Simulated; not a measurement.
# Simulated STM of Cu(511), part 4 of 4

What would an STM show on Cu(511) at several biases?

Plane-wave DFT, PBE-D3(BJ), built-in PAW (the session's first sound run).

So far, work function, upper face (eV): step 2 (relaxation, PBE D3(BJ)) 4.51; step 3 (images and spectra, PBE D3(BJ)) 4.51; step 4 (another functional: hamiltonian.xc = "rpbe") 4.34; step 5 (another functional: hamiltonian.xc = "r2scan") 4.51.

**7. A changed input: scf.n_extra_bands = 4**

Level of this step: plane-wave DFT, PBE-D3(BJ), built-in PAW; Tersoff-Hamann images.

Another changed input: it repeats the earlier run that gave the images with scf.n_extra_bands from 23 to 4; its output block differs too.

File input.yaml:

```yaml
crystal:
  lattice:
    - [2.55265548, 0.0, 0.0]
    - [-1.27632774, 6.63199348, 0.0]
    - [0.0, 0.0, 23.9474482392]
  atoms:
    - { symbol: Cu, position: [0.555555555, 0.11111111, 0.3549438719] }
    - { symbol: Cu, position: [0.74074074, 0.48148148, 0.3839550975] }
    - { symbol: Cu, position: [0.925925925, 0.85185185, 0.4129663231] }
    - { symbol: Cu, position: [0.111201468, 0.222328724, 0.4392960094] }
    - { symbol: Cu, position: [0.2968414535, 0.594064751, 0.4682821458] }
    - { symbol: Cu, position: [0.4828193309, 0.9664832651, 0.4985126157] }
    - { symbol: Cu, position: [0.665091559, 0.3314726817, 0.5257261815] }
    - { symbol: Cu, position: [0.8512608699, 0.7042359511, 0.553375129] }
    - { symbol: Cu, position: [0.0398108905, 0.0812919155, 0.5858361873] }
    - { symbol: Cu, position: [0.2227970662, 0.4472979226, 0.6098077037] }
    - { symbol: Cu, position: [0.4059887958, 0.8137928278, 0.6357569765] }
kpoints:
  mp_grid: { grid: [24, 10, 1] }
hamiltonian:
  xc: pbe
  dispersion: d3bj
scf:
  occupations: { method: fermi_dirac, width: 0.05 }
  convergence: { dr2_threshold: 1.0e-09 }
  n_extra_bands: 4
efield:
  axis: 3
  dipole_correction: true
  ramp_position: 0.97
  ramp_width: 0.06
output:
  band_densities: [{ e_range: [-0.7, 0] }, { e_range: [0, 0.7] }]
  write_potential: true
  write_density: true
  volumetric_format: npy
```

On the command line:

```console
$ dft run input.yaml --threads 4 --pin off --max-ram 12288MiB --backend cpu --events-out ev --progress --plain --runs-dir out
```

Numbers of over 12 decimals in the logs are rounded to 6 here.

The log of the run:

```text
[...]
Crystal: 11 atoms, lattice volume = 405.411 Å³
Basis set: ecut = 420 eV, 7931 PW (Γ)
Bands: 109, of which v1, the nominal top of the filled ones, is band 105 counted from 1 (104 counted from 0)
Symmetry: 1 space group operations
[...]
k-points: 122 of 240 (time reversal used)
[...]
SCF iter   1: F=—  HF=-72878.117490 eV  |F-HF|=—  |Δ(HF+E_count)|=         —  Δρ=1.63e-3  dr2=3.97e-2  ethr=1.77e-3  p=-0.007 e·Å  D=-3.10e-3 V/Å  ΔV_dip=0.07 eV  dr2_dipole=1.73e-3  V_vac-E_F(+/−)=4.40/4.32 eV  ⟨swp⟩=6.7  Hψ=56157  notcnv=0
[...]
SCF iter  13: F=-72878.128869 eV  HF=-72878.128869 eV  |F-HF|=7.13e-10  |Δ(HF+E_count)|=   1.66e-9  Δρ=2.58e-7  dr2=2.07e-10  ethr=1.00e-12  p=-0.006 e·Å  D=-2.64e-3 V/Å  ΔV_dip=0.06 eV  dr2_dipole=1.79e-12  V_vac-E_F(+/−)=4.51/4.45 eV  ⟨swp⟩=4.2  Hψ=36781  notcnv=0
SCF 1 converged in 13 iterations: F = -72878.128869 eV  dr2 = 2.07e-10
[...]
NSCF: frozen V_eff on 122 k-points
efield: sawtooth ramp at fractional position 0.9700 (kept from the solve that this one continues, or follows in the run), width 0.0600; the density the first Hamiltonian is built on has a dipole p = -0.006 e·Å; the dipole correction subtracts the counter field D = -2.64e-3 V/Å, which shifts the + side's vacuum level by +0.06 eV against the − side's; the planar-averaged density in the ramp window peaks in size at 8.6e-6 e/Å³
[...]
SCF converged after 13 iterations
Free energy (F): -72878.128869 eV
[...]
Internal energy: -72878.099516 eV  (E = F + TS)
E sigma→0 (E₀):  -72878.114192 eV
Entropy (-TS):   -0.029353 eV (-2.668 meV/atom)
Fermi energy:    2.363393 eV
Dipole field:    D = -0.002641 V/Å  (p = -0.005916 e·Å, saw-weighted, corrected)
Work function:   Φ+ = 4.5105 eV   Φ− = 4.4473 eV
[...]
--- Band table (eV; the first three rows and the last of 122) ---
  k-point 0: bands = [... 101 lower, 0.9259, 0.9530, 0.9640, 1.2259, 1.3024, 1.4901, 2.2683, 2.7798]
  k-point 1: bands = [... 101 lower, 0.9415, 0.9475, 0.9720, 1.0092, 1.4525, 1.6643, 2.0865, 3.0342]
  k-point 2: bands = [... 101 lower, 0.9203, 0.9445, 0.9804, 1.2093, 1.3135, 1.9109, 2.2098, 3.2183]
  k-point 121: bands = [... 101 lower, 2.5065, 3.0371, 3.2709, 3.3024, 3.7493, 4.4417, 4.6397, 5.5237]
--- Band densities, each state counted as filled ---
  window                                       electrons  max residual (eV)  cut levels
  e_range: [-0.7, 0]                            2.633333             3.5e-6           0
  e_range: [0, 0.7]                             2.491667             4.0e-6           0
```

Run time: 15 min. Hardware: 4 threads of Arm Neoverse V1, shared host; peak memory 5.5 GiB; 58 min of CPU time.

Numbers from this step:

- energy at zero smearing: -72878.1142 eV
- work function, lower face: 4.447 eV
- dipole along the normal: -0.005916 e·Å
- decay constant at -0.7 V: 1.147 Å⁻¹
- decay constant at +0.7 V: 1.123 Å⁻¹
- step between the vacuum levels: 0.06323 eV

Tip height over the top atom over a1 and a2. Constant current at the density 3.711e-05 e/Å^3, sample bias -0.7 V.

Ten even steps from '0' (3.17 Å) to '9' (3.72 Å):
```
888888888888888888
999999999999999999
999999999999999999
999999999999999999
999999999999999999
999999999999999999
888888888888888888
777777777777777777
666666666666666666
555555555555555555
444444444443333333
222222222222222222
111111111111111111
000111000000000000
000000000000000000
000000000000000000
000000000000000000
000000000000000000
111111111111111111
222222222222222222
333333333333333333
555555555555555555
666666666666666666
777777777777777777
```
Columns: a1 from 0 to 0.944; rows upwards: a2 from 0 to 0.958.

Tip height over the top atom over a1 and a2. Constant current at the density 4.883e-05 e/Å^3, sample bias +0.7 V.

Ten even steps from '0' (3.14 Å) to '9' (3.72 Å):
```
888888888888888888
999999999999999999
999999999999999999
999999999999999999
999999999999999999
999999999999999999
999999999999999999
888888888888888888
777777777777777777
666666666666666666
555555555555555555
444444444444444444
333333333333333333
222222222222222222
111111111111111111
000000000000000000
000000000000000000
000000000000000000
000000000000000000
111111111111111111
222222222222222222
444444444444444444
555555555555555555
777777777777777777
```
Columns: a1 from 0 to 0.944; rows upwards: a2 from 0 to 0.958.

```
                                      quantity   this run  earlier run  difference
                work function, upper face (eV)      4.511        4.511      2.1e-5
                work function, lower face (eV)      4.447        4.447     -2.0e-5
                 dipole along the normal (e·Å)  -0.005916    -0.005912     -3.8e-6
                decay constant at -0.7 V (Å⁻¹)      1.147        1.147      4.9e-7
corrugation at -0.7 V, setpoint from 3.5 Å (Å)     0.5479       0.5479     -7.0e-7
                decay constant at +0.7 V (Å⁻¹)      1.123        1.123     -2.2e-6
corrugation at +0.7 V, setpoint from 3.5 Å (Å)     0.5808       0.5808      1.9e-6
```

Nothing in the table moves by 0.01 in its unit (for the dipole 0.5 % and 5e-5 e·Å).

**8. What came out**

- work function: 4.51 eV
- filled states, sample bias -0.2 V, setpoint the mean density at 3.5 Å: corrugation 0.53 Å, highest over Cu
- filled states, sample bias -0.7 V, setpoint the mean density at 3.5 Å: corrugation 0.55 Å, highest over Cu
- filled states, sample bias -1.5 V, setpoint the mean density at 3.5 Å: corrugation 0.58 Å, highest over Cu
- empty states, sample bias +0.2 V, setpoint the mean density at 3.5 Å: corrugation 0.50 Å, highest over Cu
- empty states, sample bias +0.7 V, setpoint the mean density at 3.5 Å: corrugation 0.58 Å, highest over Cu
- empty states, sample bias +1.5 V, setpoint the mean density at 3.5 Å: corrugation 0.72 Å, highest over Cu

The bright spots lie over Cu in the filled states and over Cu in the empty states, with corrugations from 0.50 to 0.72 Å. Between 3 and 5 Å the density falls as exp(−2κz) with κ from 1.00 to 1.18 Å⁻¹, so the current drops by a factor of 7.3 to 11 per ångström. On this stepped face the corrugation is mostly the profile of the step. The Tersoff-Hamann model takes an s-wave tip and leaves out forces between tip and sample. The in-plane cell was held at the value typed in, not relaxed.

[Logs are printed without paths, hosts, clocks, repeated set-up lines and the standing remarks that a program may print on its own settings, such as how far it seeks lower states.]

[Hosts, paths, dates, database ids (printed as entryN), source tags and the programs' standing remarks are cut or masked in the printed files.]
